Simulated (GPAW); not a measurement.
**Ti K ELNES/XANES of rock-salt (TiN)₁₋ₓ(TiC)ₓ at x = 0.5 from DFT**

What does the Ti K edge look like in rock-salt (TiN)₁₋ₓ(TiC)ₓ at x = 0.5?

Method: X-ray absorption from dipole matrix elements to empty bands, plane-wave PAW PBE, in GPAW 26.7.0.

## (1) The starting structure

The cell holds 16 atoms: 8 Ti, 4 C and 4 N. Its edges and angles: a = 6.058 Å, b = 6.058 Å, c = 6.058 Å, α = 60.0°, β = 60.0°, γ = 60.0°. 16-atom rock-salt cell, 4 of 8 N sites taken by C at random, lattice constants typed for the ends and interpolated (Vegard).

## (2) Relaxation

Bond lengths around the absorber set the edge shape, so the atoms are relaxed before any spectrum.

relax.py

```python
import numpy as np
from ase import Atoms
from ase.parallel import parprint, paropen
from gpaw import GPAW, PW, FermiDirac, Mixer, MixerDif, setup_paths
from ase.optimize import BFGS

atoms = Atoms('TiCTiCTiNTiNTiCTiNTiNTiC',
    cell=[[0, 4.284, 4.284],
     [4.284, 0, 4.284],
     [4.284, 4.284, 0]],
    scaled_positions=[[0.998823, 0.001925, 0.998475],
     [0.750267, 0.254483, 0.248873],
     [0.001693, 0.998576, 0.502185],
     [0.748895, 0.247961, 0.751568],
     [0.000351, 0.503379, 0.999467],
     [0.751906, 0.75136, 0.252248],
     [0.998946, 0.496468, 0.501183],
     [0.749621, 0.749833, 0.747971],
     [0.498886, 0.001507, 0.002064],
     [0.252756, 0.25088, 0.251582],
     [0.497024, 0.002208, 0.501206],
     [0.252868, 0.247831, 0.748633],
     [0.501055, 0.498224, 0.000679],
     [0.25059, 0.750847, 0.251243],
     [0.498879, 0.50008, 0.499591],
     [0.246364, 0.749801, 0.74798]],
    pbc=True)
atoms.calc = GPAW(legacy_gpaw=True, mode=PW(500, force_complex_dtype=True), xc='PBE', setups={},
    kpts={'size': (5, 5, 5), 'gamma': True}, occupations=FermiDirac(0.08),
    charge=0, mixer=Mixer(0.1, 5, 50), maxiter=150,
    convergence={'density': 0.0001, 'eigenstates': 1e-6}, txt='relax.txt')
steps = []
opt = BFGS(atoms, logfile='-')
opt.attach(lambda: steps.append([atoms.get_potential_energy(), float(np.linalg.norm(atoms.get_forces(), axis=1).max())]))
done = opt.run(fmax=0.05, steps=30)
out = dict(done=bool(done), steps=steps, frac=atoms.get_scaled_positions().tolist())
import json
with paropen('out.json', 'w') as f:
    json.dump(out, f)
```

Run with:

```
> OMP_NUM_THREADS=1 mpirun -n 4 gpaw python relax.py
```

Numbers of over 12 decimals in the logs are rounded to 6 here.

What it wrote:

```text
Input parameters:
  convergence: {density: 0.0001,
                eigenstates: 1e-06}
  kpts: {gamma: True,
         size: (5, 5, 5)}
  maxiter: 150
  mixer: {backend: pulay,
          beta: 0.1,
          method: separate,
          nmaxold: 5,
          weight: 50}
  mode: {ecut: 500.0,
         force_complex_dtype: True,
         name: pw}
  occupations: {fixmagmom: False,
                name: fermi-dirac,
[...]
Forces in eV/Ang:
[...]
14 Ti   -0.01008   -0.00281    0.00759
 15 C    -0.01091   -0.02014   -0.01228
Step     Time          Energy          fmax
BFGS:    0 01:59:55     -142.180386        0.568307
BFGS:    1 02:01:20     -142.199178        0.413578
BFGS:    2 02:03:15     -142.222124        0.101812
BFGS:    3 02:04:15     -142.223053        0.105204
BFGS:    4 02:05:34     -142.223686        0.050473
BFGS:    5 02:06:14     -142.223859        0.038776
[key lines of the parts left out:]
Converged after 4 iterations.
Dipole moment: (-0.712867, -0.119582, -0.587147) |e|*Ang
Free energy:   -142.223859
Fermi level: 11.43767
```

It took 10 min on 4 MPI ranks of Arm Neoverse V1, shared host; peak memory 0.47 GiB.

In 5 steps the energy fell by 43 meV (energies extrapolated to zero smearing) and the largest force to 0.039 eV/Å. Atom 16 (C; the text counts from 1, the script from 0) is among those that moved most, by 0.03 Å.

## (3) The field without a hole

The ground state comes first: it tells whether the system has a gap, which decides how the excited electron is treated.

scf.py

```python
import numpy as np
from ase import Atoms
from ase.parallel import parprint, paropen
from gpaw import GPAW, PW, FermiDirac, Mixer, MixerDif, setup_paths
from gpaw.test import gen
setup_paths.insert(0, '.')
gen('Ti', name='nch1s', xcname='PBE', corehole=(1, 0, 0), write_xml=True)
from gpaw.mpi import world
world.barrier()

atoms = Atoms('TiCTiCTiNTiNTiCTiNTiNTiC',
    cell=[[0, 4.284, 4.284],
     [4.284, 0, 4.284],
     [4.284, 4.284, 0]],
    scaled_positions=[[0.999363, 0.0011266, 0.9994963],
     [0.7499361, 0.2504033, 0.2501639],
     [0.9998346, 0.9998736, 0.5002443],
     [0.7498833, 0.2502912, 0.7503052],
     [0.0008065, 0.4996719, 0.0009608],
     [0.7499518, 0.750315, 0.2503886],
     [0.9999544, 0.4967756, 0.5003275],
     [0.7499345, 0.7502935, 0.7503446],
     [0.5000175, 0.0036957, 0.0005285],
     [0.2498217, 0.2503172, 0.2502994],
     [0.4992357, 0.0009732, 0.4995733],
     [0.2498769, 0.2503183, 0.7504688],
     [0.4998496, 0.5010262, 0.0001163],
     [0.2498907, 0.7502937, 0.2502722],
     [0.5005587, 0.4995172, 0.5011748],
     [0.2500369, 0.7504733, 0.7502547]],
    pbc=True)
atoms.calc = calc = GPAW(legacy_gpaw=True, mode=PW(500, force_complex_dtype=True), xc='PBE', setups={0: 'nch1s'},
    kpts={'size': (5, 5, 5), 'gamma': True}, occupations=FermiDirac(0.05),
    charge=0, mixer=Mixer(0.1, 5, 50), maxiter=150,
    convergence={'density': 0.0001, 'eigenstates': 1e-6}, txt='scf.txt')
energy = atoms.get_potential_energy() + calc.get_reference_energy()
ef = calc.get_fermi_level()
out = dict(energy=energy, fermi=ef, forces=atoms.get_forces().tolist())
parprint(f'all-electron energy {energy:.4f} eV, Fermi level {ef:.4f} eV')
ev = np.array([[calc.get_eigenvalues(k, s) for k in range(len(calc.get_ibz_k_points()))] for s in range(calc.get_number_of_spins())])
out['homo'], out['lumo'], out['counts'] = ev[ev < ef].max(), ev[ev > ef].min(), sorted(set((ev < ef).sum((0, 2)).tolist()))
out['filled'] = (ev[:, 0] < ef).sum(1).tolist()
import json
with paropen('out.json', 'w') as f:
    json.dump(out, f)
```

Run with:

```
> OMP_NUM_THREADS=1 mpirun -n 4 gpaw python scf.py
```

What it wrote:

```text
Input parameters:
  convergence: {density: 0.0001,
                eigenstates: 1e-06}
  kpts: {gamma: True,
         size: (5, 5, 5)}
  maxiter: 150
  mixer: {backend: pulay,
          beta: 0.1,
          method: separate,
          nmaxold: 5,
          weight: 50}
  mode: {ecut: 500.0,
         force_complex_dtype: True,
         name: pw}
  occupations: {fixmagmom: False,
                name: fermi-dirac,
                width: 0.05}
  setups: {0: nch1s}
  xc: PBE

Initialize ...

[... PAW data sets ...]

Reference energy: -195829.513200  # eV

Spin-paired calculation

[... convergence settings ...]
Symmetries present (total): 1
  [... symmetry matrices ...]

125 k-points: 5 x 5 x 5 Monkhorst-Pack grid
63 k-points in the irreducible part of the Brillouin zone
       k-points in crystal coordinates                weights
   0:     0.00000000    0.00000000    0.00000000          1/125
   1:     0.00000000    0.00000000    0.20000000          2/125
   2:     0.00000000    0.00000000    0.40000000          2/125
   3:     0.00000000    0.20000000   -0.40000000          2/125
   4:     0.00000000    0.20000000   -0.20000000          2/125
   5:     0.00000000    0.20000000    0.00000000          2/125
   6:     0.00000000    0.20000000    0.20000000          2/125
   7:     0.00000000    0.20000000    0.40000000          2/125
   8:     0.00000000    0.40000000   -0.40000000          2/125
   9:     0.00000000    0.40000000   -0.20000000          2/125
          ...
  62:     0.40000000    0.40000000    0.40000000          2/125

Wave functions: Plane wave expansion
  Cutoff energy: 500.000 eV
  Number of coefficients (min, max): 3963, 4015
  Pulay-stress correction: 0.000000 eV/Ang^3 (de/decut=0.000000)
  Using FFTW library
  Wavefunction extrapolation:
    Improved wavefunction reuse through dual PAW basis

Occupation numbers: Fermi-Dirac:
  width: 0.0500  # eV

Eigensolver
   Davidson(niter=2)

Densities:
  Coarse grid: 32*32*32 grid
  Fine grid: 64*64*64 grid
  Total Charge: 0.000000

Density mixing:
  Method: separate
  Backend: pulay
  Linear mixing parameter: 0.1
  old densities: 5
  Width of damping distribution: 1.1
  Damping of long wavelength oscillations: 50

[... Hamiltonian set-up ...]
Number of atoms: 16
Number of atomic orbitals: 136
Number of bands in calculation: 84
Number of valence electrons: 132
Bands to converge: occupied

... initialized

Initializing position-dependent things.

Density initialized from atomic densities
Creating initial wave functions:
  84 bands from LCAO basis set

                           Ti

                      Ti   N
                     N Ti
                      C

               C     Ti   C
              Ti   N

               Ti    N
         Ti   C
             Ti

Atomic positions and initial magnetic moments

Positions:
   0 Ti     4.286669    8.563113    4.286097    ( 0.0000,  0.0000,  0.0000)
   1 C      2.144430    4.284428    4.285454    ( 0.0000,  0.0000,  0.0000)
   2 Ti     6.426505    6.426338    8.566750    ( 0.0000,  0.0000,  0.0000)
   3 C      4.286555    6.426808    4.284748    ( 0.0000,  0.0000,  0.0000)
   4 Ti     2.144710    0.007571    2.144049    ( 0.0000,  0.0000,  0.0000)
   5 N      4.287014    4.285458    6.427143    ( 0.0000,  0.0000,  0.0000)
   6 Ti     4.271590    6.427208    6.411991    ( 0.0000,  0.0000,  0.0000)
[...]
13 N      4.286424    2.142698    4.284790    ( 0.0000,  0.0000,  0.0000)
  14 Ti     4.286965    4.291426    4.284325    ( 0.0000,  0.0000,  0.0000)
  15 C      6.429119    4.285249    4.286186    ( 0.0000,  0.0000,  0.0000)

Unit cell:
           periodic     x           y           z      points  spacing
  1. axis:    yes    0.000000    4.284000    4.284000    32     0.1546
  2. axis:    yes    4.284000    0.000000    4.284000    32     0.1546
  3. axis:    yes    4.284000    4.284000    0.000000    32     0.1546

  Lengths:   6.058491   6.058491   6.058491
  Angles:   60.000000  60.000000  60.000000

Effective grid spacing dv^(1/3) = 0.1687

iter:   1  -160.835242
iter:   2  -148.733694   -0.33  -0.92
iter:   3  -141.252639   +0.52  -1.05
iter:   4  -141.941710   -0.34  -1.60
iter:   5  -142.166401   -1.70  -1.59
iter:   6  -142.155092   -1.35  -1.54
iter:   7  -142.177742c  -2.27  -2.48
iter:   8  -142.170691c  -2.16  -2.52
iter:   9  -142.187055c  -2.09  -2.78
iter:  10  -142.185054c  -2.64  -2.59
iter:  11  -142.180758c  -3.42  -2.55
iter:  12  -142.166681c  -2.94  -2.59
iter:  13  -142.167013c  -3.43  -2.98
iter:  14  -142.167455c  -4.10  -3.12
iter:  15  -142.166995c  -3.92  -3.14
iter:  16  -142.167083c  -4.10  -3.38
iter:  17  -142.167090c  -4.59  -3.75
iter:  18  -142.167101c  -5.01  -4.27c
iter:  19  -142.167098c  -6.08c -4.42c

Converged after 19 iterations.

Dipole moment: (-0.713093, -0.119467, -0.587051) |e|*Ang

Energy contributions relative to reference atoms: (reference = -195829.513200)

Kinetic:       +127.373347
Potential:     -135.125612
External:        +0.000000
XC:            -134.400103
Entropy (-ST):   -0.043546
Local:           +0.007043
SIC:             +0.000000
--------------------------
Free energy:   -142.188871
Extrapolated:  -142.167098

Showing only first 2 kpts
 Kpt  Band  Eigenvalues  Occupancy
  0    64     11.29270    1.90447
  0    65     11.29544    1.89935
  0    66     11.29635    1.89760
  0    67     11.37054    1.61555

  1    64     10.44204    2.00000
  1    65     10.51319    2.00000
  1    66     10.68739    2.00000
  1    67     11.59338    0.09297

Fermi level: 11.44233

No gap
No difference between direct/indirect transitions

Forces in eV/Ang:
  0 Ti    0.00713   -0.01379   -0.00805
  1 C     0.00661    0.00647   -0.00259
  2 Ti   -0.00701    0.00576   -0.00804
  3 C     0.00201    0.00321    0.00497
  4 Ti    0.00524    0.00121   -0.01653
  5 N    -0.00363   -0.00240   -0.00015
  6 Ti   -0.00496   -0.00677   -0.00578
[...]
13 N     0.00529    0.00582    0.00346
 14 Ti   -0.00919    0.00309    0.00690
 15 C    -0.00756   -0.00814   -0.01381
Scalar-relativistic atomic PBE calculation for Ti (Titanium, Z=22)
Core hole in 1s state (1s occupation: 2.0)
600 radial gridpoints.
|------------------------------------------------|
|------------------------------------------------|
[... the atom generator's iteration count ...]

Energy contributions:
-------------------------
Kinetic:     +860.511654
XC:           -41.917692
Potential:  -1672.060769
-------------------------
Total:       -853.466807

state      eigenvalue         ekin         rmax
-----------------------------------------------
1s^2.0 :  -178.884102   236.117456        0.046
2s^2.0 :   -19.728922    40.906723        0.269
2p^6.0 :   -16.326572    39.665249        0.220
3s^2.0 :    -2.301366     8.380954        0.869
3p^6.0 :    -1.428160     7.112963        0.902
3d^2.0 :    -0.156485     3.683416        0.981
4s^2.0 :    -0.164137     0.832643        2.921
4p^0.0 :    -0.053893     0.437167        3.813
-----------------------------------------------
(units: Bohr and Hartree)

Generating PAW setup
Kinetic energy of the core from tauc = 796.397006
Cutoffs:
rc(s)=2.400
rc(p)=2.000
rc(d)=2.000
rc(vbar)=1.800
rc(comp)=2.300
rc(nct)=2.400

Kinetic energy of the core states: 792.039849
Charge: 0.0
Core electrons: 10.0
Valence electrons: 12.0
Pseudo-core charge: 0.000001
Shape function alpha=1.890
Pseudo-electron charge 6.356241
state    eigenvalue         norm
--------------------------------
3s(2) :    -2.301366     0.296262
4s(2) :    -0.164137     0.992018
3p(6) :    -1.428160     0.433832
4p(0) :    -0.053893     0.982293
3d(2) :    -0.156485     0.588344
*d    :     0.843515
--------------------------------

Diagonalizing with gridspacing h=0.050

state   all-electron     PAW
-------------------------------
3s:      -2.301366    -2.301666
3p:      -1.428160    -1.428851
3d:      -0.156485    -0.156983
*f:                    0.063889
-------------------------------
all-electron energy -195971.6803 eV, Fermi level 11.4423 eV
```

Elapsed: 3.7 min, on 4 MPI ranks; peak memory 0.46 GiB; 15 min of CPU time.

The mesh shows no gap, so the system is treated as a metal and the core electron is put at the Fermi level (neutral cell).

## (4) Cell without a hole, the energy reference

The photon energy needs a difference of total energies, so the cell and mesh of the coming hole run are first run without a hole.

scf.py, as its differences from that of step 3:

```diff
@@ -32,3 +32,3 @@
 atoms.calc = calc = GPAW(legacy_gpaw=True, mode=PW(500, force_complex_dtype=True), xc='PBE', setups={0: 'nch1s'},
-    kpts={'size': (5, 5, 5), 'gamma': True}, occupations=FermiDirac(0.05),
+    kpts={'size': (5, 5, 5), 'gamma': True}, occupations=FermiDirac(0.1),
     charge=0, mixer=Mixer(0.1, 5, 50), maxiter=150,
```

What it wrote:

```text
Input parameters:
  convergence: {density: 0.0001,
                eigenstates: 1e-06}
  kpts: {gamma: True,
         size: (5, 5, 5)}
  maxiter: 150
  mixer: {backend: pulay,
          beta: 0.1,
          method: separate,
          nmaxold: 5,
          weight: 50}
  mode: {ecut: 500.0,
         force_complex_dtype: True,
         name: pw}
  occupations: {fixmagmom: False,
                name: fermi-dirac,
[...]
4s(2) :    -0.164137     0.992018
3p(6) :    -1.428160     0.433832
4p(0) :    -0.053893     0.982293
3d(2) :    -0.156485     0.588344
*d    :     0.843515
--------------------------------

Diagonalizing with gridspacing h=0.050

state   all-electron     PAW
-------------------------------
3s:      -2.301366    -2.301666
3p:      -1.428160    -1.428851
3d:      -0.156485    -0.156983
*f:                    0.063889
-------------------------------
all-electron energy -195971.6796 eV, Fermi level 11.4331 eV
[key lines of the parts left out:]
Converged after 22 iterations.
Dipole moment: (-0.713173, -0.119461, -0.587135) |e|*Ang
Free energy:   -142.255557
Fermi level: 11.43307
```

It took 4.2 min on 4 MPI ranks; peak memory 0.47 GiB; 17 min of CPU time.

Reference energy: -195971.680 eV with the cores included.

(Part 1 of 3 ends here.)

[Banner, clock and machine lines of the logs are left out without a mark of their own.]

[Logs are printed without paths, hosts, clocks, repeated set-up lines and the standing remarks that a program may print on its own settings, such as how far it seeks lower states.]

[Hosts, paths, dates, database ids (printed as entryN), source tags and the programs' standing remarks are cut or masked in the printed files.]

[Lists of maxima count a maximum above −3 eV only where it reaches 4 % of the highest in the window and stands out from its surroundings by 2 % of it (1.5 % where it reaches 55 %); shoulders and weaker maxima are passed over, and of the rest the first, up to two pre-edge ones and the few strongest are named.]
